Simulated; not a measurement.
# Simulated STM of Ni monolayer on Ti(0001), started ferromagnetic

What would an STM show on Ni monolayer on Ti(0001), started ferromagnetic at several biases?

Calculated with an electronic-structure code; plane-wave DFT, PBE, built-in PAW, in the first sound run; inputs show where later runs differ.

Most raw output is cut from this account.

### Step 1. The starting structure

The cell holds 10 atoms: 8 Ti and 2 Ni. Cell: a = 5.900 Å, b = 2.950 Å, c = 26.053 Å, α = 90.0°, β = 90.0°, γ = 60.0°. Vacuum lies along c.

### Step 2. Relaxation

The structure is relaxed first, because levels and dipoles at a surface follow the positions of the outer atoms.

Contents of input.yaml:

```yaml
crystal:
  lattice:
    - [5.9, 0.0, 0.0]
    - [1.475, 2.5547749412, 0.0]
    - [0.0, 0.0, 26.0529895]
  atoms:
    - { symbol: Ti, position: [0.0, 0.0, 0.326258144] }
    - { symbol: Ti, position: [0.5, 0.0, 0.326258144] }
    - { symbol: Ti, position: [0.33333333, 0.66666667, 0.4161633735] }
    - { symbol: Ti, position: [0.83333333, 0.66666667, 0.4161633735] }
    - { symbol: Ti, position: [0.0, 0.0, 0.506068603] }
    - { symbol: Ti, position: [0.5, 0.0, 0.506068603] }
    - { symbol: Ti, position: [0.33333333, 0.66666667, 0.5959738325] }
    - { symbol: Ti, position: [0.83333333, 0.66666667, 0.5959738325] }
    - { symbol: Ni, position: [0.0, 0.0, 0.673741856], spin: 3.0 }
    - { symbol: Ni, position: [0.5, 0.0, 0.673741856], spin: 3.0 }
magnetization:
  spin_polarized: true
kpoints:
  mp_grid: { grid: [6, 11, 1] }
hamiltonian:
  xc: pbe
scf:
  occupations: { method: fermi_dirac, width: 0.1 }
  convergence: { dr2_threshold: 1.0e-08 }
efield:
  axis: 3
  dipole_correction: true
  ramp_position: 0.97
  ramp_width: 0.06
relax:
  f_tol: 0.015
  max_steps: 90
  constraints: [{ sites: [0, 1, 2, 3] }]
output:
  write_potential: true
  write_density: true
  volumetric_format: npy
```

The run is started by

```sh
> dft run input.yaml --threads 8 --pin off --max-ram 12288MiB --backend cpu --events-out ev --progress --plain --runs-dir out
```

Elapsed: 5.1 min, on 8 threads of Arm Neoverse V2, shared host; peak memory 2.6 GiB.

Step by step:

| step | energy less that of the first step (eV) | largest force component (eV/Å) |
| --- | --- | --- |
| 1 | 0.0000 | 0.9873 |
| 2 | -0.2292 | 0.5375 |
| 3 | -0.2709 | 0.0962 |
| 4 | -0.2724 | 0.0060 |

The atoms that moved most (Å):

| atom | dx | dy | dz | length |
| --- | --- | --- | --- | --- |
| Ni10 | -0.001 | 0.000 | -0.253 | 0.253 |
| Ni9 | -0.001 | 0.000 | -0.253 | 0.253 |
| Ti6 | 0.000 | 0.000 | 0.029 | 0.029 |
| Ti5 | 0.000 | 0.000 | 0.029 | 0.029 |
| Ti7 | 0.000 | 0.000 | -0.015 | 0.015 |
| Ti8 | 0.000 | 0.000 | -0.015 | 0.015 |

Final coordinates:

```cif
data_structure
_symmetry_space_group_name_H-M 'P 1'
_symmetry_Int_Tables_number 1
_cell_length_a 5.9000
_cell_length_b 2.9500
_cell_length_c 26.0530
_cell_angle_alpha 90.000
_cell_angle_beta 90.000
_cell_angle_gamma 60.000
_cell_volume 392.70
loop_
_atom_site_label
_atom_site_type_symbol
_atom_site_fract_x
_atom_site_fract_y
_atom_site_fract_z
_atom_site_occupancy
Ti1 Ti 0.00000 0.00000 0.32626 1
Ti2 Ti 0.50000 0.00000 0.32626 1
Ti3 Ti 0.33333 0.66667 0.41616 1
Ti4 Ti 0.83333 0.66667 0.41616 1
Ti5 Ti 0.99997 0.99997 0.50718 1
Ti6 Ti 0.49997 0.99997 0.50718 1
Ti7 Ti 0.33323 0.66677 0.59539 1
Ti8 Ti 0.83323 0.66677 0.59539 1
Ni9 Ni 0.99989 0.00007 0.66401 1
Ni10 Ni 0.49989 0.00007 0.66401 1
```

Numbers from this step:

```yaml
energy_at_zero_smearing: -31673.5844 eV
total_moment: -1.470 μB
work_function_upper_face: 4.188 eV
work_function_lower_face: 4.283 eV
dipole_along_the_normal: 0.007933 e·Å
step_between_the_vacuum_levels: -0.09525 eV
```

Site moment by atom:

| atom | site moment (μB) |
| --- | --- |
| Ti1 | -0.524 |
| Ti2 | -0.524 |
| Ti3 | 0.070 |
| Ti4 | 0.070 |
| Ti5 | -0.017 |
| Ti6 | -0.017 |
| Ti7 | 0.010 |
| Ti8 | 0.010 |
| Ni9 | 0.007 |
| Ni10 | 0.007 |

The relaxation took 4 steps and lowered the energy by 0.27 eV; the largest force on the free atoms ends at 0.0060 eV/Å.

The work function of the upper face is 4.19 eV.

### Step 3. Images and spectra

This step: plane-wave DFT, PBE, built-in PAW; Tersoff-Hamann images.

In the Tersoff-Hamann model the current follows the density of the states between the Fermi level and the bias, at the tip's place. That density is a faint tail, so the mesh is dense, empty bands are added and converged tightly, and narrow windows give the spectrum.

Contents of input.yaml:

```yaml
crystal:
  lattice:
    - [5.9, 0.0, 0.0]
    - [1.475, 2.5547749412, 0.0]
    - [0.0, 0.0, 26.0529895]
  atoms:
    - { symbol: Ti, position: [0.0, 0.0, 0.326258144] }
    - { symbol: Ti, position: [0.5, 0.0, 0.326258144] }
    - { symbol: Ti, position: [0.33333333, 0.66666667, 0.4161633735] }
    - { symbol: Ti, position: [0.83333333, 0.66666667, 0.4161633735] }
    - { symbol: Ti, position: [-3.05175e-05, -3.20271e-05, 0.5071830128] }
    - { symbol: Ti, position: [0.4999694825, -3.20271e-05, 0.5071830128] }
    - { symbol: Ti, position: [0.3332319, 0.6667707497, 0.5953927547] }
    - { symbol: Ti, position: [0.8332319, 0.6667707497, 0.5953927547] }
    - { symbol: Ni, position: [-0.0001056533, 6.87008e-05, 0.6640145562], spin: 3.0 }
    - { symbol: Ni, position: [0.4998943467, 6.87008e-05, 0.6640145562], spin: 3.0 }
magnetization:
  spin_polarized: true
kpoints:
  mp_grid: { grid: [12, 24, 1] }
hamiltonian:
  xc: pbe
scf:
  occupations: { method: fermi_dirac, width: 0.05 }
  convergence: { dr2_threshold: 1.0e-09 }
  n_extra_bands: 22
efield:
  axis: 3
  dipole_correction: true
  ramp_position: 0.97
  ramp_width: 0.06
output:
  band_densities:
    - { e_range: [-0.1, 0] }
    - { e_range: [-0.5, 0] }
    - { e_range: [-1.0, 0] }
    - { e_range: [0, 0.1] }
    - { e_range: [0, 0.5] }
    - { e_range: [0, 1.0] }
    - { e_range: [-2.0, -1.8] }
    - { e_range: [-1.8, -1.6] }
    - { e_range: [-1.6, -1.4] }
    - { e_range: [-1.4, -1.2] }
    - { e_range: [-1.2, -1.0] }
    - { e_range: [-1.0, -0.8] }
    - { e_range: [-0.8, -0.6] }
    - { e_range: [-0.6, -0.4] }
    - { e_range: [-0.4, -0.2] }
    - { e_range: [-0.2, 0.0] }
    - { e_range: [0.0, 0.2] }
    - { e_range: [0.2, 0.4] }
    - { e_range: [0.4, 0.6] }
    - { e_range: [0.6, 0.8] }
    - { e_range: [0.8, 1.0] }
    - { e_range: [1.0, 1.2] }
    - { e_range: [1.2, 1.4] }
    - { e_range: [1.4, 1.6] }
    - { e_range: [1.6, 1.8] }
    - { e_range: [1.8, 2.0] }
  band_residual_tolerance: 0.0001
  dos: { projected: true, e_range: [-5, 4] }
  write_potential: true
  write_density: true
  volumetric_format: npy
```

Run time: 19 min. Hardware: 8 threads; peak memory 9.2 GiB; 2.5 h of CPU time.

This step gave:

- energy at zero smearing: -31673.5886 eV
- total moment: -1.874 μB
- work function, upper face: 4.202 eV
- work function, lower face: 4.223 eV
- dipole along the normal: 0.001808 e·Å
- decay constant at -0.1 V: 1.161 Å⁻¹
- decay constant at -0.5 V: 1.199 Å⁻¹
- decay constant at -1 V: 1.169 Å⁻¹
- decay constant at +0.1 V: 1.104 Å⁻¹
- decay constant at +0.5 V: 1.038 Å⁻¹
- decay constant at +1 V: 1.007 Å⁻¹
- step between the vacuum levels: -0.02173 eV

Tip height over the top atom over a1 and a2. Constant current at the density 2.863e-05 e/Å^3, sample bias +0.1 V.

Ten even steps from '0' (2.976 Å) to '9' (3.014 Å):
```
99876667899987666789
99887667889988766788
88887777888888777788
88888888888888888888
77777888877777788887
66667888876666788887
65556788876555678887
54345688865434568886
53234678865323467886
53113568865311356886
52101367875210136787
53101357875310135787
63100247876310024787
64100146886410014688
75200136887520013688
86311136888631113688
87531236898753123689
98643346899864334689
98754346899875434689
99865556899986555689
```
Columns: a1 from 0 to 0.95; rows upwards: a2 from 0 to 0.95.

Tip height over the top atom over a1 and a2. Constant current at the density 2.977e-05 e/Å^3, sample bias +0.1 V, tip polarisation 0.4 along the up spin.

Ten even steps from '_' (2.976 Å) to '@' (3.011 Å):
```
@@@@@@%%##**####%%@@@@@@@@%%##**####%%@@
@@@@@@%%%%####%%%%@@@@@@@@%%%%####%%%%@@
@@@@@@@@%%%%%%%%@@@@@@@@@@@@%%%%%%%%@@@@
%%%%%%%%@@@@@@@@@@%%%%%%%%%%@@@@@@@@@@%%
######%%%%@@@@@@@@%%######%%%%@@@@@@@@%%
##****##%%@@@@@@@@%%##****##%%@@@@@@@@%%
**++++++##%%@@@@@@##**++++++##%%@@@@@@##
++======++##@@@@@@##++======++##@@@@@@##
++==::--==**%%@@@@##++==::--==**%%@@@@##
++--::::--++##@@@@##++--::::--++##@@@@##
++--..__::==##%%@@##++--..__::==##%%@@##
++--..__..--++%%@@%%++--..__..--++%%@@%%
**--..____::++##@@%%**--..____::++##@@%%
##==::____::==##%%%%##==::____::==##%%%%
##++::____..==**%%@@##++::____..==**%%@@
%%**==::..::==**%%@@%%**==::..::==**%%@@
@@##++--::::==**%%@@@@##++--::::==**%%@@
@@%%**==----==**%%@@@@%%**==----==**%%@@
@@@@##++====++**%%@@@@@@##++====++**%%@@
@@@@%%##++++++##%%@@@@@@%%##++++++##%%@@
```
Columns: a1 from 0 to 0.95; rows upwards: a2 from 0 to 0.95.

Tip height over the top atom over a1 and a2. Constant current at the density 4.165e-05 e/Å^3, sample bias -0.1 V.

Ten even steps from '0' (2.968 Å) to '9' (3.039 Å):
```
99853234789985323478
99864334689986433468
88864323578886432357
78764323467876432346
66654323456665432345
55554322345555432234
44443322334444332233
33333322233333332223
22222223322222222332
21111233332111123333
21001233432100123343
31000134443100013444
42000134554200013455
53100135665310013566
64200135776420013577
75310135787531013578
86421135788642113578
98531135899853113589
98642235799864223579
99753235799975323579
```
Columns: a1 from 0 to 0.95; rows upwards: a2 from 0 to 0.95.

Tip height over the top atom over a1 and a2. Constant current at the density 2.550e-04 e/Å^3, sample bias -1 V, tip polarisation 0.4 along the up spin.

Values in Å, 12 rows by 16 columns, each cell a mean:
```
3.053 3.045 3.023 2.995 2.977 2.986 3.012 3.039 3.053 3.045 3.023 2.995 2.977 2.986 3.012 3.039
3.042 3.041 3.024 2.998 2.975 2.977 2.997 3.023 3.042 3.041 3.024 2.998 2.975 2.977 2.997 3.023
3.026 3.030 3.020 2.998 2.974 2.970 2.982 3.005 3.026 3.030 3.020 2.998 2.974 2.970 2.982 3.005
3.005 3.013 3.008 2.994 2.974 2.966 2.971 2.986 3.005 3.013 3.008 2.994 2.974 2.966 2.971 2.986
2.988 2.995 2.994 2.987 2.975 2.968 2.969 2.976 2.988 2.995 2.994 2.987 2.975 2.968 2.969 2.976
2.978 2.981 2.982 2.980 2.977 2.974 2.974 2.975 2.978 2.981 2.982 2.980 2.977 2.974 2.974 2.975
2.981 2.975 2.972 2.973 2.979 2.985 2.988 2.987 2.981 2.975 2.972 2.973 2.979 2.985 2.988 2.987
2.994 2.981 2.971 2.970 2.981 2.994 3.003 3.004 2.994 2.981 2.971 2.970 2.981 2.994 3.003 3.004
3.012 2.994 2.976 2.970 2.982 3.001 3.017 3.023 3.012 2.994 2.976 2.970 2.982 3.001 3.017 3.023
3.033 3.013 2.989 2.975 2.982 3.005 3.027 3.040 3.033 3.013 2.989 2.975 2.982 3.005 3.027 3.040
3.047 3.029 3.003 2.981 2.981 3.002 3.029 3.047 3.047 3.029 3.003 2.981 2.981 3.002 3.029 3.047
3.055 3.041 3.014 2.988 2.979 2.997 3.024 3.047 3.055 3.041 3.014 2.988 2.979 2.997 3.024 3.047
```
Columns: a1 from 0 to 0.95; rows upwards: a2 from 0 to 0.95.

Density over a1 and a2. Constant height 5 Å over the top atom, sample bias -1 V.

Ten even steps from '_' (2.35 × 1e-6 e/Å³) to '@' (2.38 × 1e-6 e/Å³):
```
@@@@%%**==::--++##@@@@@@%%**==::--++##@@
@@@@@@##==::::==**%%@@@@@@##==::::==**%%
@@@@@@##==::..--++##@@@@@@##==::..--++##
%%@@%%##==..__..==**%%@@%%##==..__..==**
##%%%%**==..____--++##%%%%**==..____--++
**####**==::____..==**####**==::____..==
==****++==::____..--==****++==::____..--
--==++++==::..____::--==++++==::..____::
----====--::......::----====--::......::
::----------::::..::::----------::::..::
----::------------------::--------------
----::::::--========----::::::--========
==--::::::--==++++++==--::::::--==++++++
**==--::::--++**####**==--::::--++**####
##**==::::--++##%%%%##**==::::--++##%%%%
%%##++--::--++##%%@@%%##++--::--++##%%@@
@@%%**==::--++##%%@@@@%%**==::--++##%%@@
@@@@##==----==##%%@@@@@@##==----==##%%@@
@@@@%%++----==**%%@@@@@@%%++----==**%%@@
@@@@%%**--::--**%%@@@@@@%%**--::--**%%@@
```
Columns: a1 from 0 to 0.95; rows upwards: a2 from 0 to 0.95.

Table of local density of states 4 A over the top atom by energy, zero at the Fermi level; values in e/(Å³ eV):

| energy (eV) | mean over the cell | over the first top atom | over the second top atom | over Ni (atom 9) | over Ti (atom 7) |
| --- | --- | --- | --- | --- | --- |
| -1.90 | 7.8e-6 | 7.5e-6 | 7.5e-6 | 7.5e-6 | 8.0e-6 |
| -1.70 | 2.1e-5 | 2.0e-5 | 2.0e-5 | 2.0e-5 | 2.1e-5 |
| -1.50 | 1.5e-5 | 1.4e-5 | 1.4e-5 | 1.4e-5 | 1.6e-5 |
| -1.30 | 4.5e-6 | 3.1e-6 | 3.1e-6 | 3.1e-6 | 5.1e-6 |
| -1.10 | 1.9e-5 | 1.9e-5 | 1.9e-5 | 1.9e-5 | 1.9e-5 |
| -0.90 | 6.9e-5 | 7.2e-5 | 7.2e-5 | 7.2e-5 | 6.8e-5 |
| -0.70 | 1.7e-6 | 1.4e-6 | 1.4e-6 | 1.4e-6 | 1.8e-6 |
| -0.50 | 8.7e-6 | 9.3e-6 | 9.3e-6 | 9.3e-6 | 8.1e-6 |
| -0.30 | 5.0e-6 | 5.3e-6 | 5.3e-6 | 5.3e-6 | 4.7e-6 |
| -0.10 | 4.3e-5 | 4.4e-5 | 4.4e-5 | 4.4e-5 | 4.2e-5 |
| -0.05 | 4.3e-5 | 4.3e-5 | 4.3e-5 | 4.3e-5 | 4.3e-5 |
| 0.05 | 3.3e-5 | 3.2e-5 | 3.2e-5 | 3.2e-5 | 3.3e-5 |
| 0.10 | 3.6e-5 | 3.5e-5 | 3.5e-5 | 3.5e-5 | 3.6e-5 |
| 0.30 | 4.0e-5 | 4.1e-5 | 4.1e-5 | 4.1e-5 | 4.0e-5 |
| 0.50 | 2.4e-5 | 2.5e-5 | 2.5e-5 | 2.5e-5 | 2.4e-5 |
| 0.70 | 9.0e-5 | 9.1e-5 | 9.1e-5 | 9.1e-5 | 8.9e-5 |
| 0.90 | 1.2e-4 | 1.3e-4 | 1.3e-4 | 1.3e-4 | 1.2e-4 |
| 1.10 | 2.8e-4 | 2.9e-4 | 2.9e-4 | 2.9e-4 | 2.8e-4 |
| 1.30 | 1.2e-4 | 1.2e-4 | 1.2e-4 | 1.2e-4 | 1.2e-4 |
| 1.50 | 2.3e-4 | 2.3e-4 | 2.3e-4 | 2.3e-4 | 2.3e-4 |
| 1.70 | 4.9e-4 | 4.9e-4 | 4.9e-4 | 4.9e-4 | 4.9e-4 |
| 1.90 | 2.9e-4 | 2.9e-4 | 2.9e-4 | 2.9e-4 | 2.9e-4 |

The spin polarisation of the vacuum states at 4 A by energy, zero at the Fermi level:

| energy (eV) | mean over the cell | over the first top atom | over the second top atom | over Ni (atom 9) | over Ti (atom 7) |
| --- | --- | --- | --- | --- | --- |
| -1.90 | -0.267 | -0.271 | -0.271 | -0.271 | -0.271 |
| -1.70 | 0.0743 | 0.0769 | 0.0769 | 0.0769 | 0.0763 |
| -1.50 | -0.0431 | -0.0478 | -0.0478 | -0.0478 | -0.0381 |
| -1.30 | -0.0148 | 0.00427 | 0.00427 | 0.00427 | -0.0479 |
| -1.10 | 0.0265 | 0.0167 | 0.0167 | 0.0167 | 0.0368 |
| -0.90 | 0.0166 | 0.0188 | 0.0188 | 0.0188 | 0.0156 |
| -0.70 | -0.102 | -0.0705 | -0.0705 | -0.0705 | -0.109 |
| -0.50 | -0.444 | -0.444 | -0.444 | -0.444 | -0.461 |
| -0.30 | 0.0905 | 0.0948 | 0.0948 | 0.0948 | 0.0816 |
| -0.10 | 0.115 | 0.114 | 0.114 | 0.114 | 0.115 |
| -0.05 | -0.0548 | -0.0636 | -0.0636 | -0.0636 | -0.0451 |
| 0.05 | 0.101 | 0.0944 | 0.0944 | 0.0944 | 0.108 |
| 0.10 | -0.161 | -0.162 | -0.162 | -0.162 | -0.160 |
| 0.30 | 0.00532 | 0.00196 | 0.00196 | 0.00196 | 0.00784 |
| 0.50 | 0.697 | 0.701 | 0.701 | 0.701 | 0.692 |
| 0.70 | -0.358 | -0.358 | -0.358 | -0.358 | -0.360 |
| 0.90 | -0.0499 | -0.0530 | -0.0530 | -0.0530 | -0.0484 |
| 1.10 | 0.0836 | 0.0832 | 0.0832 | 0.0832 | 0.0831 |
| 1.30 | 0.124 | 0.124 | 0.124 | 0.124 | 0.123 |
| 1.50 | -0.415 | -0.415 | -0.415 | -0.415 | -0.412 |
| 1.70 | 0.410 | 0.413 | 0.413 | 0.413 | 0.405 |
| 1.90 | -0.787 | -0.792 | -0.792 | -0.792 | -0.783 |

States from 0 to 0.1 eV. Table of planar mean of the window's density by height over the top atom:

| height over the top atom (Å) | planar mean of the window's density (e/Å³) |
| --- | --- |
| 1.50 | 6.2e-4 |
| 1.75 | 3.8e-4 |
| 2.00 | 2.3e-4 |
| 2.25 | 1.4e-4 |
| 2.50 | 8.2e-5 |
| 2.75 | 4.9e-5 |
| 3.00 | 2.9e-5 |
| 3.25 | 1.7e-5 |
| 3.50 | 9.8e-6 |
| 3.75 | 5.6e-6 |
| 4.00 | 3.3e-6 |
| 4.25 | 1.9e-6 |
| 4.50 | 1.1e-6 |
| 4.75 | 6.1e-7 |
| 5.00 | 3.5e-7 |
| 5.25 | 2.0e-7 |
| 5.50 | 1.1e-7 |
| 5.75 | 6.3e-8 |
| 6.00 | 3.6e-8 |
| 6.25 | 2.0e-8 |
| 6.50 | 1.2e-8 |
| 6.75 | 6.7e-9 |
| 7.00 | 3.9e-9 |

Projected DOS per atom over height of the atomic layer and energy from the Fermi level. Layers: Ti2 Ti2 Ti2 Ti2 Ni2 from below.

Ten even steps from '_' (0.07 states/eV) to '@' (7.36 states/eV), each cell a mean:
```
::......__
::......__
::::::::__
::::::--__
--------__
--......__
::........
::........
::..::..::
....::__--
......__++
........@@
......__--
......::++
______..::
______..::
__________
__________
__________
__________
__________
__________
```
Columns: height of the atomic layer (Å) from 8.5 to 17.3 (not evenly spaced); rows upwards: energy from the Fermi level (eV) from -4.97 to 2.24.

Site moment by atom:

| atom | site moment (μB) |
| --- | --- |
| Ti1 | -0.648 |
| Ti2 | -0.648 |
| Ti3 | 0.078 |
| Ti4 | 0.078 |
| Ti5 | -0.030 |
| Ti6 | -0.030 |
| Ti7 | 0.010 |
| Ti8 | 0.010 |
| Ni9 | 0.006 |
| Ni10 | 0.006 |

Spin density in the ca plane at fractional y = 0.000, with atoms of Ti and Ni within 0.2 Å of it.

Ten even steps from '0' (-0.45 e/Å³) to '9' (0.02 e/Å³), each cell a mean:
```
23789999999999999999999999999999999999999999
67899999999999999999999999999999999999999999
88999999999999999999999999999999999999999999
89999999999999999999999999999999999999999999
89999999999999999999999999999999999999999999
78999999999999999999999999999999999999999999
44799999999999999999999999999999999999999999
01689999999999999999999999999999999999999999
23789999999999999999999999999999999999999999
67899999999999999999999999999999999999999999
88999999999999999999999999999999999999999999
89999999999999999999999999999999999999999999
89999999999999999999999999999999999999999999
78999999999999999999999999999999999999999999
44799999999999999999999999999999999999999999
01689999999999999999999999999999999999999999
```
Columns run along c (16.0 Å, from fractional 0.32 to 0.94 of the cell), rows up along a (5.9 Å). Atoms in or near the plane, at fractional coordinates: Ti at (0.33, 0.00), Ti at (0.33, 0.50), Ti at (0.51, 0.00), Ti at (0.51, 0.50), Ni at (0.66, 0.00), Ni at (0.66, 0.50).

Band density in the ca plane at fractional y = 0.000, with atoms of Ti and Ni within 0.2 Å of it.

Ten steps, logarithmic in the rise over the least value, from '0' (0.00 Å⁻³) to '9' (0.29 Å⁻³), each cell a mean:
```
65311111111356642222211588531000000000000000
44211111111234432222211244211000000000000000
22111122111222221122221122110000000000000000
21111122111111111123321111100000000000000000
21111122111222211123221111110000000000000000
33211111111233322122211133210000000000000000
55311111111245532222211366321000000000000000
66311101111356642222211799731000000000000000
65311111111356642222211588531000000000000000
44211111111234432222211244211000000000000000
22111122111222221122221122110000000000000000
21111122111111111123321111100000000000000000
21111122111222211123221111110000000000000000
33211111111233322122211133210000000000000000
55311111111245532222211366321000000000000000
66311101111356642222211799731000000000000000
```
Columns run along c (16.0 Å, from fractional 0.32 to 0.94 of the cell), rows up along a (5.9 Å). Atoms in or near the plane, at fractional coordinates: Ti at (0.33, 0.00), Ti at (0.33, 0.50), Ti at (0.51, 0.00), Ti at (0.51, 0.50), Ni at (0.66, 0.00), Ni at (0.66, 0.50).

(Part 1 of 2 ends here.)

[Logs are printed without paths, hosts, clocks, repeated set-up lines and the standing remarks that a program may print on its own settings, such as how far it seeks lower states.]

[Hosts, paths, dates, database ids (printed as entryN), source tags and the programs' standing remarks are cut or masked in the printed files.]
